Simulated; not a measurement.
# O2 on Al(110), hollow start, 2x2 cell: work function, bands and core levels, part 2 of 3

What would XPS and UPS show for O2 on Al(110), hollow start, 2x2 cell?

DFT, PBE, plane-wave PAW, default files, scalar-relativistic.

So far, work function, upper face (eV): step 2 (the clean face) 3.95; step 3 (spin polarised, 22 atoms) 4.74.

In doubt: the core-hole state may not be the lowest (step 5), which bears on core levels.

## Step 4: Bands by layer (continued)

A(k,E), bottom over k along the path and E. Zero: Fermi level.

Values in eV⁻¹, 12 rows by 16 columns, each cell a mean:
```
0.64 0.91 1.06 0.52 0.73 1.02 1.17 1.94 1.43 0.79 0.92 1.06 1.07 1.08 0.64 0.54
0.18 0.47 1.17 1.25 1.40 1.33 1.17 1.43 1.68 1.42 0.83 0.51 1.46 1.43 0.52 0.19
0.79 0.64 0.65 0.96 0.84 1.40 1.54 1.27 1.61 1.53 1.29 1.53 1.11 1.33 0.91 0.88
0.84 0.73 0.77 0.66 0.82 1.49 1.31 0.96 0.67 1.08 1.46 1.44 1.19 0.97 0.59 0.71
0.23 0.31 0.53 1.50 1.60 1.07 1.27 0.63 0.91 1.73 1.32 0.90 1.56 0.51 0.32 0.26
0.48 0.53 0.66 0.67 0.61 0.89 0.68 0.60 0.56 0.70 1.25 1.41 1.19 0.71 0.64 0.58
0.82 0.84 0.69 0.74 0.73 0.58 0.68 0.71 0.45 0.77 1.55 1.82 0.85 0.58 0.56 0.67
0.35 0.52 0.92 0.74 0.57 0.27 0.47 0.63 0.71 0.83 1.23 1.59 0.94 0.60 0.55 0.36
0.79 0.56 0.43 0.12 0.11 0.23 0.42 0.78 1.08 0.84 0.83 1.04 0.95 0.57 0.65 0.89
0.45 0.95 0.49 0.22 0.35 0.41 0.24 0.72 0.72 0.96 0.64 0.23 0.75 1.07 0.54 0.23
0.88 0.43 0.41 0.51 0.37 0.21 0.38 0.53 0.69 0.33 0.09 0.06 0.50 0.74 1.11 1.20
0.83 0.53 0.05 0.06 0.08 0.27 0.49 0.30 0.09 0.06 0.04 0.03 0.08 0.72 0.58 0.46
```
Columns: k along the path (Å⁻¹) from 0 to 3.75 (not evenly spaced); rows upwards: E (eV) from -7.7 to 3.7.

Peaks of A(k,E) at the labelled points: for each region the eleven nearest the zero at most, each over 6 % of that point's highest, less those above the energy where the solved bands run out; weight and spread sum the levels within three half widths or 0.3 eV, so near peaks share levels. Peaks of the spectral function, the first 40 of 162 rows:

| point | weight on | E (eV) | A (1/eV) | weight near the peak | rms spread of levels (eV) |
| --- | --- | --- | --- | --- | --- |
| X | total | -6.76 | 3.768 | 3.884 | 0.216 |
| X | total | -6.34 | 4.194 | 4.501 | 0.251 |
| X | total | -4.46 | 4.533 | 3.609 | 0.12 |
| X | total | -2.7 | 2.332 | 2.485 | 0.299 |
| X | total | -2.12 | 2.422 | 2.485 | 0.299 |
| X | total | -1.48 | 1.462 | 1.001 | 0.183 |
| X | total | 0.22 | 2.088 | 1.093 | 0.002 |
| X | total | 0.86 | 2.72 | 2.958 | 0.254 |
| X | total | 1.36 | 2.838 | 2.958 | 0.254 |
| X | total | 3.48 | 2.873 | 1.81 | 0.035 |
| X | top | -6.74 | 0.815 | 0.831 | 0.214 |
| X | top | -6.18 | 1.462 | 1.448 | 0.257 |
| X | top | -4.36 | 2.097 | 1.749 | 0.172 |
| X | top | -3.56 | 0.7 | 0.356 | 0.104 |
| X | top | -2.7 | 0.73 | 0.668 | 0.289 |
| X | top | -2.12 | 0.601 | 0.668 | 0.289 |
| X | top | -1.48 | 0.515 | 0.358 | 0.178 |
| X | top | 0.22 | 0.545 | 0.286 | 0.003 |
| X | top | 0.88 | 0.583 | 0.819 | 0.241 |
| X | top | 1.38 | 0.951 | 0.819 | 0.241 |
| X | top | 3.46 | 1.01 | 0.654 | 0.048 |
| X | middle | -6.76 | 1.027 | 1.073 | 0.216 |
| X | middle | -6.36 | 1.025 | 1.073 | 0.216 |
| X | middle | -4.5 | 1.063 | 0.832 | 0.123 |
| X | middle | -2.7 | 0.707 | 0.721 | 0.3 |
| X | middle | -2.1 | 0.648 | 0.34 | 0.028 |
| X | middle | -1.48 | 0.34 | 0.253 | 0.189 |
| X | middle | -1.12 | 0.303 | 0.253 | 0.189 |
| X | middle | 0.22 | 0.575 | 0.304 | 0.002 |
| X | middle | 0.86 | 0.761 | 0.723 | 0.252 |
| X | middle | 1.34 | 0.612 | 0.723 | 0.252 |
| X | middle | 3.48 | 0.506 | 0.312 | 0.027 |
| X | bottom | -6.76 | 1.795 | 1.833 | 0.216 |
| X | bottom | -6.36 | 1.698 | 1.833 | 0.216 |
| X | bottom | -4.5 | 1.403 | 1.076 | 0.12 |
| X | bottom | -2.7 | 0.825 | 1.05 | 0.294 |
| X | bottom | -2.1 | 1.164 | 0.638 | 0 |
| X | bottom | -1.48 | 0.6 | 0.385 | 0.179 |
| X | bottom | 0.22 | 0.953 | 0.499 | 0.002 |
| X | bottom | 0.86 | 1.312 | 1.35 | 0.249 |

The DOS has structure finer than the step of the table below, so its rows give means over 1 eV, whole bins alone (the curve runs from -20.8 to 3.67 eV). Peaks (eV: height): total -18.8: 13.4, -3.7: 11.4, 0.9: 11.6, 3.2: 13.7; Al 3p -2.1: 8.06, 0.9: 7.64, 2.6: 7.42, 3.2: 8.49; Al 3s -3.1: 2.80, 0.4: 3.47, 1.4: 3.14, 3.2: 3.06; O 2p -6.1: 2.96, -3.7: 4.81; O 2s -18.8: 10.5.

DOS against E, zero at the Fermi level; means over each step; values in states/eV/cell:

| E (eV) | total | Al 3p | Al 3s | O 2p | O 2s |
| --- | --- | --- | --- | --- | --- |
| -20 | 0 | 0 | 0 | 0 | 0 |
| -19 | 4.00 | 0.568 | 0.253 | 0.0401 | 3.12 |
| -18 | 0.00474 | 6.7e-4 | 3.0e-4 | 4.7e-5 | 0.00371 |
| -17 | 0 | 0 | 0 | 0 | 0 |
| -16 | 0 | 0 | 0 | 0 | 0 |
| -15 | 0 | 0 | 0 | 0 | 0 |
| -14 | 0 | 0 | 0 | 0 | 0 |
| -13 | 0 | 0 | 0 | 0 | 0 |
| -12 | 0 | 0 | 0 | 0 | 0 |
| -11 | 0.124 | 0.0307 | 0.0930 | 2.0e-4 | 3.4e-4 |
| -10 | 1.91 | 0.835 | 1.06 | 0.00543 | 0.00534 |
| -9 | 2.47 | 1.44 | 1.00 | 0.0207 | 0.00851 |
| -8 | 4.22 | 2.47 | 1.61 | 0.107 | 0.0204 |
| -7 | 5.03 | 2.72 | 1.66 | 0.597 | 0.0246 |
| -6 | 7.54 | 3.37 | 2.16 | 1.92 | 0.0399 |
| -5 | 7.41 | 3.86 | 2.03 | 1.39 | 0.0667 |
| -4 | 10.1 | 4.47 | 1.92 | 3.53 | 0.0425 |
| -3 | 8.57 | 4.76 | 2.14 | 1.52 | 0.00876 |
| -2 | 8.21 | 5.73 | 1.70 | 0.607 | 0.00820 |
| -1 | 8.39 | 5.44 | 2.26 | 0.388 | 0.0182 |
| 0 | 8.37 | 5.19 | 2.50 | 0.190 | 0.0352 |
| 1 | 10.4 | 6.71 | 2.73 | 0.241 | 0.0442 |
| 2 | 10.5 | 6.76 | 2.56 | 0.189 | 0.0488 |
| 3 | 11.3 | 7.16 | 2.43 | 0.148 | 0.0555 |

Sums over each group's atoms; a table of it gives point samples, which can step over narrow peaks. Table of DOS of the group by E, zero at the Fermi level; 7 of 10 lines; values in states/eV:

| E (eV) | other layers: Al 3p | adsorbate: O 2p | other layers: Al 3s | layer 2: Al 3p | layer 3: Al 3p | layer 1: Al 3p | layer 2: Al 3s |
| --- | --- | --- | --- | --- | --- | --- | --- |
| -12 | 0 | 0 | 0 | 0 | 0 | 0 | 0 |
| -10 | 0.359 | 0.00569 | 0.393 | 0.214 | 0.217 | 0.152 | 0.267 |
| -8 | 0.939 | 0.128 | 0.775 | 0.580 | 0.967 | 0.349 | 0.433 |
| -6 | 1.31 | 2.24 | 0.923 | 0.744 | 0.711 | 0.589 | 0.374 |
| -4 | 1.40 | 3.39 | 0.917 | 1.07 | 0.719 | 0.998 | 0.233 |
| -2 | 2.92 | 0.609 | 0.750 | 1.18 | 1.42 | 0.807 | 0.317 |
| 0 | 2.35 | 0.117 | 1.07 | 1.06 | 1.07 | 0.670 | 0.492 |
| 2 | 3.06 | 0.188 | 0.768 | 1.23 | 1.04 | 1.22 | 0.510 |

Simulated valence spectra by photon energy, shown to 13 eV, since a deeper line would dwarf them at some energies; the 100 % can be that line's tail at the edge; this run's widths, added to any smearing of the DOS itself: Gaussian 0.6 eV, Lorentzian 0.1 eV. Intensity against binding energy, zero at the Fermi level; values in % of the maximum within 13 eV:

| binding energy (eV) | 21.2 eV | 100 eV | 1486.7 eV | 2150 eV | 5950 eV |
| --- | --- | --- | --- | --- | --- |
| -1.0 | 0.328 | 0.464 | 1.43 | 1.47 | 1.52 |
| -0.5 | 0.854 | 1.48 | 6.02 | 6.28 | 6.57 |
| 0.0 | 5.36 | 10.2 | 45.5 | 47.5 | 49.9 |
| 0.5 | 11.8 | 20.4 | 82.6 | 86.2 | 90.4 |
| 1.0 | 16.2 | 25.3 | 91.8 | 95.4 | 99.6 |
| 1.5 | 17.0 | 25.0 | 78.0 | 80.2 | 82.1 |
| 2.0 | 22.1 | 30.1 | 77.2 | 78.1 | 77.8 |
| 2.5 | 28.2 | 35.4 | 78.6 | 79.2 | 78.5 |
| 3.0 | 48.3 | 53.0 | 92.9 | 94.1 | 95.1 |
| 3.5 | 86.2 | 87.2 | 99.4 | 97.8 | 94.8 |
| 4.0 | 96.7 | 97.4 | 97.9 | 94.5 | 88.4 |
| 4.5 | 67.0 | 71.1 | 96.6 | 95.9 | 93.6 |
| 5.0 | 43.9 | 49.7 | 91.2 | 92.6 | 93.7 |
| 5.5 | 41.9 | 47.3 | 89.9 | 91.8 | 93.6 |
| 6.0 | 57.6 | 61.1 | 94.4 | 95.6 | 96.4 |
| 6.5 | 45.7 | 48.8 | 80.3 | 81.6 | 83.0 |
| 7.0 | 20.2 | 25.2 | 67.6 | 70.3 | 73.6 |
| 7.5 | 9.55 | 14.9 | 59.6 | 62.8 | 67.1 |
| 8.0 | 6.61 | 12.2 | 60.6 | 64.3 | 69.5 |
| 8.5 | 4.47 | 9.33 | 53.0 | 56.5 | 61.4 |
| 9.0 | 2.59 | 5.79 | 35.3 | 37.7 | 41.2 |
| 9.5 | 2.03 | 4.76 | 32.4 | 34.9 | 38.6 |
| 10.0 | 1.87 | 4.42 | 35.0 | 38.1 | 43.0 |
| 10.5 | 1.14 | 2.59 | 22.7 | 24.9 | 28.4 |
| 11.0 | 0.285 | 0.537 | 3.81 | 4.16 | 4.71 |
| 11.5 | - | 0.220 | 0.916 | 0.970 | 1.04 |
| 12.0 | - | 0.173 | 0.614 | 0.641 | 0.668 |
| 12.5 | - | 0.149 | 0.499 | 0.515 | 0.524 |

Maxima picked by a test of local sharpness, so broad peaks and shoulders can be missing; peaks within 0.45 eV of a curve's cut are left out. Valence peaks, by row:

| photon energy (eV) | binding energy (eV) | height (% of the maximum within 13 eV) | main shell | its share (%) |
| --- | --- | --- | --- | --- |
| 21.2 | 6.15 | 59.6 | O 2p | 93.46 |
| 21.2 | 3.85 | 100 | O 2p | 95.85 |
| 100 | 18.85 | 95.05 | O 2s | 95.17 |
| 100 | 6.1 | 62.5 | O 2p | 80.56 |
| 100 | 3.85 | 100 | O 2p | 86.84 |
| 100 | 1.2 | 25.97 | O 2p | 42.44 |
| 1487 | 18.85 | 401.3 | O 2s | 96.44 |
| 1487 | 10 | 35.07 | Al 3s | 89.49 |
| 1487 | 8.05 | 60.71 | Al 3s | 81.02 |
| 1487 | 5.9 | 95.04 | Al 3s | 69.77 |
| 1487 | 4.25 | 98.91 | Al 3s | 58.95 |
| 1487 | 3.35 | 100 | Al 3s | 66.73 |
| 1487 | 2.25 | 79.51 | Al 3s | 66.73 |
| 1487 | 1 | 91.96 | Al 3s | 74.99 |
| 2150 | 18.85 | 389.8 | O 2s | 96.25 |
| 2150 | 10 | 38.2 | Al 3s | 92.08 |
| 2150 | 8.05 | 64.47 | Al 3s | 85.37 |
| 2150 | 5.9 | 96.41 | Al 3s | 76.9 |
| 2150 | 4.3 | 96.77 | Al 3s | 68.22 |
| 2150 | 3.3 | 100 | Al 3s | 75.83 |
| 2150 | 2.2 | 80.05 | Al 3s | 74.29 |
| 2150 | 1 | 95.61 | Al 3s | 80.84 |
| 5950 | 18.85 | 331.9 | O 2s | 95.57 |
| 5950 | 10.05 | 43.1 | Al 3s | 96.43 |
| 5950 | 8.05 | 69.65 | Al 3s | 92.85 |
| 5950 | 5.85 | 97.7 | Al 3s | 89.01 |
| 5950 | 3.2 | 100 | Al 3s | 90.5 |
| 5950 | 2.2 | 79.11 | Al 3s | 88.41 |
| 5950 | 0.95 | 99.91 | Al 3s | 91.3 |

The planar mean, electrostatic potential oscillates, so the rows of the table below give means over windows of 1.47 Å about each position, cut where the curve ends. Its maxima inside the range that stand out by 2 % of the span (Å: eV): 9.0: -4.18, 10.3: -4.27, 11.8: -4.18, 13.4: -3.54, 19.6: 4.72. Its minima: 8.2: -5.16, 9.7: -5.21, 11.0: -5.36, 12.5: -5.16, 13.7: -3.90.

From the Fermi level. Table of planar mean, electrostatic potential by z; means over each step:

| z (Å) | planar mean, electrostatic potential (eV) |
| --- | --- |
| 0.73 | 4.10 |
| 2.21 | 4.02 |
| 3.68 | 4.01 |
| 5.15 | 3.84 |
| 6.62 | 0.154 |
| 8.09 | -4.47 |
| 9.55 | -4.67 |
| 11.03 | -4.74 |
| 12.50 | -4.57 |
| 13.97 | -1.79 |
| 15.44 | 4.39 |
| 16.91 | 4.72 |
| 18.38 | 4.72 |
| 19.85 | 4.72 |
| 21.32 | 4.55 |

The intensity has structure finer than the step of the table below, so its rows give means over 1 eV, whole bins alone (the curve runs from -20.8 to 1.38 eV). Peaks (eV: height): O K -6.1: 56.7, -3.8: 99.8; O K, E along x -3.7: 172; O K, E along y -6.1: 150; O K, E along z -4.1: 124; Al K-beta -2.2: 100.0.

Shapes are the site's partial DOS without matrix elements, which overweights lines from ligand s bands. Intensity against emission energy less the core level's binding energy, zero at the Fermi level; means over each step; 7 of 9 lines; values in % of the unpolarised maximum:

| emission energy less the core level's binding energy (eV) | O K | O K, E along x | O K, E along y | O K, E along z | Al K-beta | Al K-beta, E along x | Al K-beta, E along y |
| --- | --- | --- | --- | --- | --- | --- | --- |
| -20 | 0.121 | 0.0304 | 0.0386 | 0.295 | 1.31 | 0.307 | 2.63 |
| -19 | 0.942 | 0.0352 | 0.0458 | 2.74 | 6.50 | 0.838 | 13.9 |
| -18 | 0.272 | 0.0396 | 0.0527 | 0.724 | 2.43 | 0.484 | 4.98 |
| -17 | 0.0637 | 0.0456 | 0.0625 | 0.0831 | 0.575 | 0.348 | 0.888 |
| -16 | 0.0662 | 0.0533 | 0.0759 | 0.0695 | 0.485 | 0.401 | 0.614 |
| -15 | 0.0774 | 0.0633 | 0.0940 | 0.0749 | 0.538 | 0.495 | 0.622 |
| -14 | 0.0946 | 0.0764 | 0.120 | 0.0876 | 0.666 | 0.639 | 0.735 |
| -13 | 0.120 | 0.0940 | 0.158 | 0.108 | 0.902 | 0.883 | 0.972 |
| -12 | 0.159 | 0.119 | 0.220 | 0.139 | 1.43 | 1.40 | 1.51 |
| -11 | 0.245 | 0.157 | 0.347 | 0.232 | 4.40 | 4.04 | 4.31 |
| -10 | 0.516 | 0.231 | 0.803 | 0.513 | 15.4 | 15.9 | 16.7 |
| -9 | 1.38 | 0.387 | 2.61 | 1.16 | 28.2 | 29.2 | 30.6 |
| -8 | 4.93 | 0.826 | 11.1 | 2.89 | 42.7 | 42.5 | 44.4 |
| -7 | 23.7 | 1.97 | 63.2 | 5.87 | 49.6 | 52.3 | 54.6 |
| -6 | 52.1 | 7.48 | 131 | 18.1 | 60.3 | 59.1 | 62.6 |
| -5 | 51.8 | 35.5 | 53.2 | 66.7 | 71.4 | 72.0 | 78.8 |
| -4 | 91.4 | 138 | 21.7 | 114 | 78.6 | 82.0 | 93.6 |
| -3 | 54.3 | 85.9 | 10.1 | 66.8 | 88.0 | 81.8 | 101 |
| -2 | 20.8 | 31.0 | 5.79 | 25.5 | 97.3 | 92.9 | 93.7 |
| -1 | 12.1 | 17.5 | 3.94 | 14.8 | 88.6 | 88.0 | 74.2 |
| 0 | 4.08 | 5.25 | 1.70 | 5.08 | 47.5 | 48.8 | 36.6 |

Shapes are the site's partial DOS without matrix elements, which overweights lines from ligand s bands. Emission peaks, by row:

| line | energy (eV) | height (%) |
| --- | --- | --- |
| O K | -6.1 | 56.76 |
| O K | -3.85 | 100 |
| O K, E along x | -3.75 | 172.2 |
| O K, E along y | -6.15 | 150.8 |
| O K, E along z | -4.15 | 124.4 |
| Al K-beta | -18.85 | 8.032 |
| Al K-beta | -2.2 | 100 |
| Al K-beta, E along x | -4.05 | 83.33 |
| Al K-beta, E along x | -2.1 | 94.95 |
| Al K-beta, E along y | -18.85 | 17.24 |
| Al K-beta, E along y | -2.6 | 103.6 |
| Al K-beta, E along z | -18.85 | 5.866 |
| Al K-beta, E along z | -8.05 | 42.78 |
| Al K-beta, E along z | -5.5 | 66.9 |
| Al K-beta, E along z | -2 | 106.7 |
| Al L2,3 | -18.85 | 12.32 |
| Al L2,3 | -10 | 44.78 |
| Al L2,3 | -8.05 | 70.22 |
| Al L2,3 | -5.85 | 94.55 |
| Al L2,3 | -3.25 | 97.74 |
| Al L2,3 | -0.9 | 100 |

Recipe: projected DOS times atomic cross section and asymmetry factor (linear light, 54.7° from the polarisation), occupied states only, Fermi edge at 300 K, a Lorentzian width of 0.1 eV growing by 0 eV per eV of binding energy, and a resolution of 0.6 eV. Each atom is damped by exp[−depth/(λ cos θ)], θ = 0° from the normal, λ from the universal curve. Curves are cut 10 eV under the photon energy, above any shell that the free atom's threshold puts out of reach, or at the lower edge of the window: 11.2 eV at 21.2 eV, 20.9 eV at 100 eV, 20.9 eV at 1486.7 eV, 20.9 eV at 2150 eV and 20.9 eV at 5950 eV. Matrix elements of the solid and inelastic losses aren't modelled, nor non-dipole terms, which matter above 3 keV.

How the area divides among the shells (%):

| shell | 21.2 eV | 100 eV | 1486.7 eV | 2150 eV | 5950 eV |
| --- | --- | --- | --- | --- | --- |
| O 2s | 0.0 | 17.4 | 30.1 | 28.9 | 25.0 |
| O 2p | 87.9 | 57.0 | 6.1 | 4.1 | 1.3 |
| Al 3s | 6.3 | 10.1 | 51.9 | 57.6 | 69.4 |
| Al 3p | 5.8 | 15.5 | 12.0 | 9.4 | 4.4 |

Regions along c: top from 12.5 to 18.1 Å, middle from 9.6 to 12.4 Å, bottom from 3.5 to 9.6 Å.

The largest force component on a free atom is 0.052 eV/Å, a little over the usual target of 0.03 eV/Å. The starting moments died away, so the state found is non-magnetic. At the Fermi level the DOS is 8.47 states/eV a cell, and on the broadened curves Al 3p holds 64 % of the total there.

## Step 5: Core holes

XPS shifts tell sites apart. Each chosen atom gets a core hole in a self-consistent pass of its own.

Contents of input.yaml:

```yaml
crystal:
  lattice:
    - [8.08, 0.0, 0.0]
    - [0.0, 5.713422792, 0.0]
    - [0.0, 0.0, 22.063422792]
  atoms:
    - { symbol: O, position: [0.0012551035, 0.25, 0.6394780409], spin: 1.0 }
    - { symbol: O_h, position: [0.498763144, 0.25, 0.6394762915], spin: 1.0 }
    - { symbol: Al, position: [0.0004152841, -0.0120683612, 0.5987421765] }
    - { symbol: Al_h, position: [0.4995778159, -0.0120733575, 0.5987437491] }
    - { symbol: Al_h, position: [0.0004152841, 0.5120683612, 0.5987421765] }
    - { symbol: Al, position: [0.4995778159, 0.5120733575, 0.5987437491] }
    - { symbol: Al, position: [0.2500020729, 0.25, 0.529408393] }
    - { symbol: Al, position: [0.7499994431, 0.25, 0.5296003542] }
    - { symbol: Al, position: [0.249996315, 0.75, 0.5370459476] }
    - { symbol: Al, position: [0.7499998358, 0.75, 0.5373479549] }
    - { symbol: Al_h, position: [0.0, 0.0, 0.469406379] }
    - { symbol: Al, position: [0.5, 0.0, 0.469406379] }
    - { symbol: Al, position: [0.0, 0.5, 0.469406379] }
    - { symbol: Al, position: [0.5, 0.5, 0.469406379] }
    - { symbol: Al, position: [0.25, 0.25, 0.404667752] }
    - { symbol: Al, position: [0.75, 0.25, 0.404667752] }
    - { symbol: Al, position: [0.25, 0.75, 0.404667752] }
    - { symbol: Al, position: [0.75, 0.75, 0.404667752] }
    - { symbol: Al, position: [0.0, 0.0, 0.339929125] }
    - { symbol: Al, position: [0.5, 0.0, 0.339929125] }
    - { symbol: Al, position: [0.0, 0.5, 0.339929125] }
    - { symbol: Al, position: [0.5, 0.5, 0.339929125] }
magnetization:
  spin_polarized: true
kpoints:
  mp_grid: { grid: [6, 8, 1] }
scf:
  occupations: { method: fermi_dirac, width: 0.05 }
  n_extra_bands: 17
hamiltonian:
  xc: pbe
  pseudopotentials: { kind: paw }
output:
  forces: true
  write_potential: true
  volumetric_format: []
  core_levels: { shells: { O_h: "1s", Al_h: "2p" }, counted_from: fermi_level }
efield:
  axis: 3
  dipole_correction: true
```

Command:

```console
> dft run input.yaml --threads 4 --pin off --max-ram 12288MiB --backend cpu --events-out ev --progress --plain --runs-dir out
```

Wall time 11 min (4 threads of Arm Neoverse V1, shared host); peak memory 3.1 GiB.

Numbers from this step:

* symmetry operations: 1

Levels are total-energy differences with one electron taken from the core. The electron goes to the Fermi level, so the difference is a binding energy from E_F. The hole's nearest image is 5.7 Å away.

| atom | region | shell | level (eV) | shift (eV) | potential at nucleus, shift (V) | j lines (eV) | doubts |
| --- | --- | --- | --- | --- | --- | --- | --- |
| O2 | adsorbate | 1s | 528.86 | - | +0.00 | - | seeded moment not kept, stability check not made |
| Al4 | layer 1 | 2p | 73.23 | +0.30 | +0.16 | 73.50 / 73.09 | seeded moment not kept, stability check not made |
| Al5 | layer 1 | 2p | 73.23 | +0.30 | +0.16 | 73.50 / 73.09 | seeded moment not kept, stability check not made |
| Al11 | layer 3 | 2p | 72.93 | +0.00 | +0.00 | 73.20 / 72.79 | seeded moment not kept, stability check not made |

Levels of p, d and f shells are means over their two j lines, weighted by degeneracy; the splitting comes from the atom's own solve. Shifts count from the last listed atom of each element. A higher potential at the nucleus binds core electrons more tightly, so that column is a rough initial-state shift.

The Al 2p lines of the listed atoms alone (other atoms of the cell aren't counted), as Gaussians 0.5 eV wide, no depth weighting. The intensity by Al 2p level; read off at these points:

| Al 2p level (eV) | intensity (%) |
| --- | --- |
| 71.9 | 0.00524 |
| 72.0 | 0.0338 |
| 72.1 | 0.174 |
| 72.2 | 0.728 |
| 72.3 | 2.43 |
| 72.4 | 6.65 |
| 72.5 | 14.8 |
| 72.6 | 27.8 |
| 72.7 | 44.6 |
| 72.8 | 63.4 |
| 72.9 | 81.7 |
| 73.0 | 95.4 |
| 73.1 | 99.9 |
| 73.2 | 93.6 |
| 73.3 | 80.1 |
| 73.4 | 65.0 |
| 73.5 | 51.0 |
| 73.6 | 37.5 |
| 73.7 | 24.4 |
| 73.8 | 13.5 |
| 73.9 | 6.12 |
| 74.0 | 2.26 |
| 74.1 | 0.670 |
| 74.2 | 0.160 |
| 74.3 | 0.0307 |
| 74.4 | 0.00468 |

The starting moments have collapsed: the run ends non-magnetic.

(Part 2 of 3 ends here.)

[Logs are printed without paths, hosts, clocks, repeated set-up lines and the standing remarks that a program may print on its own settings, such as how far it seeks lower states.]

[Hosts, paths, dates, database ids (printed as entryN), source tags and the programs' standing remarks are cut or masked in the printed files.]

[Maps of the electrostatic potential energy from the program leave out the sawtooth potential of an applied field or a dipole correction, so their vacuum need not be flat; work functions include it.]
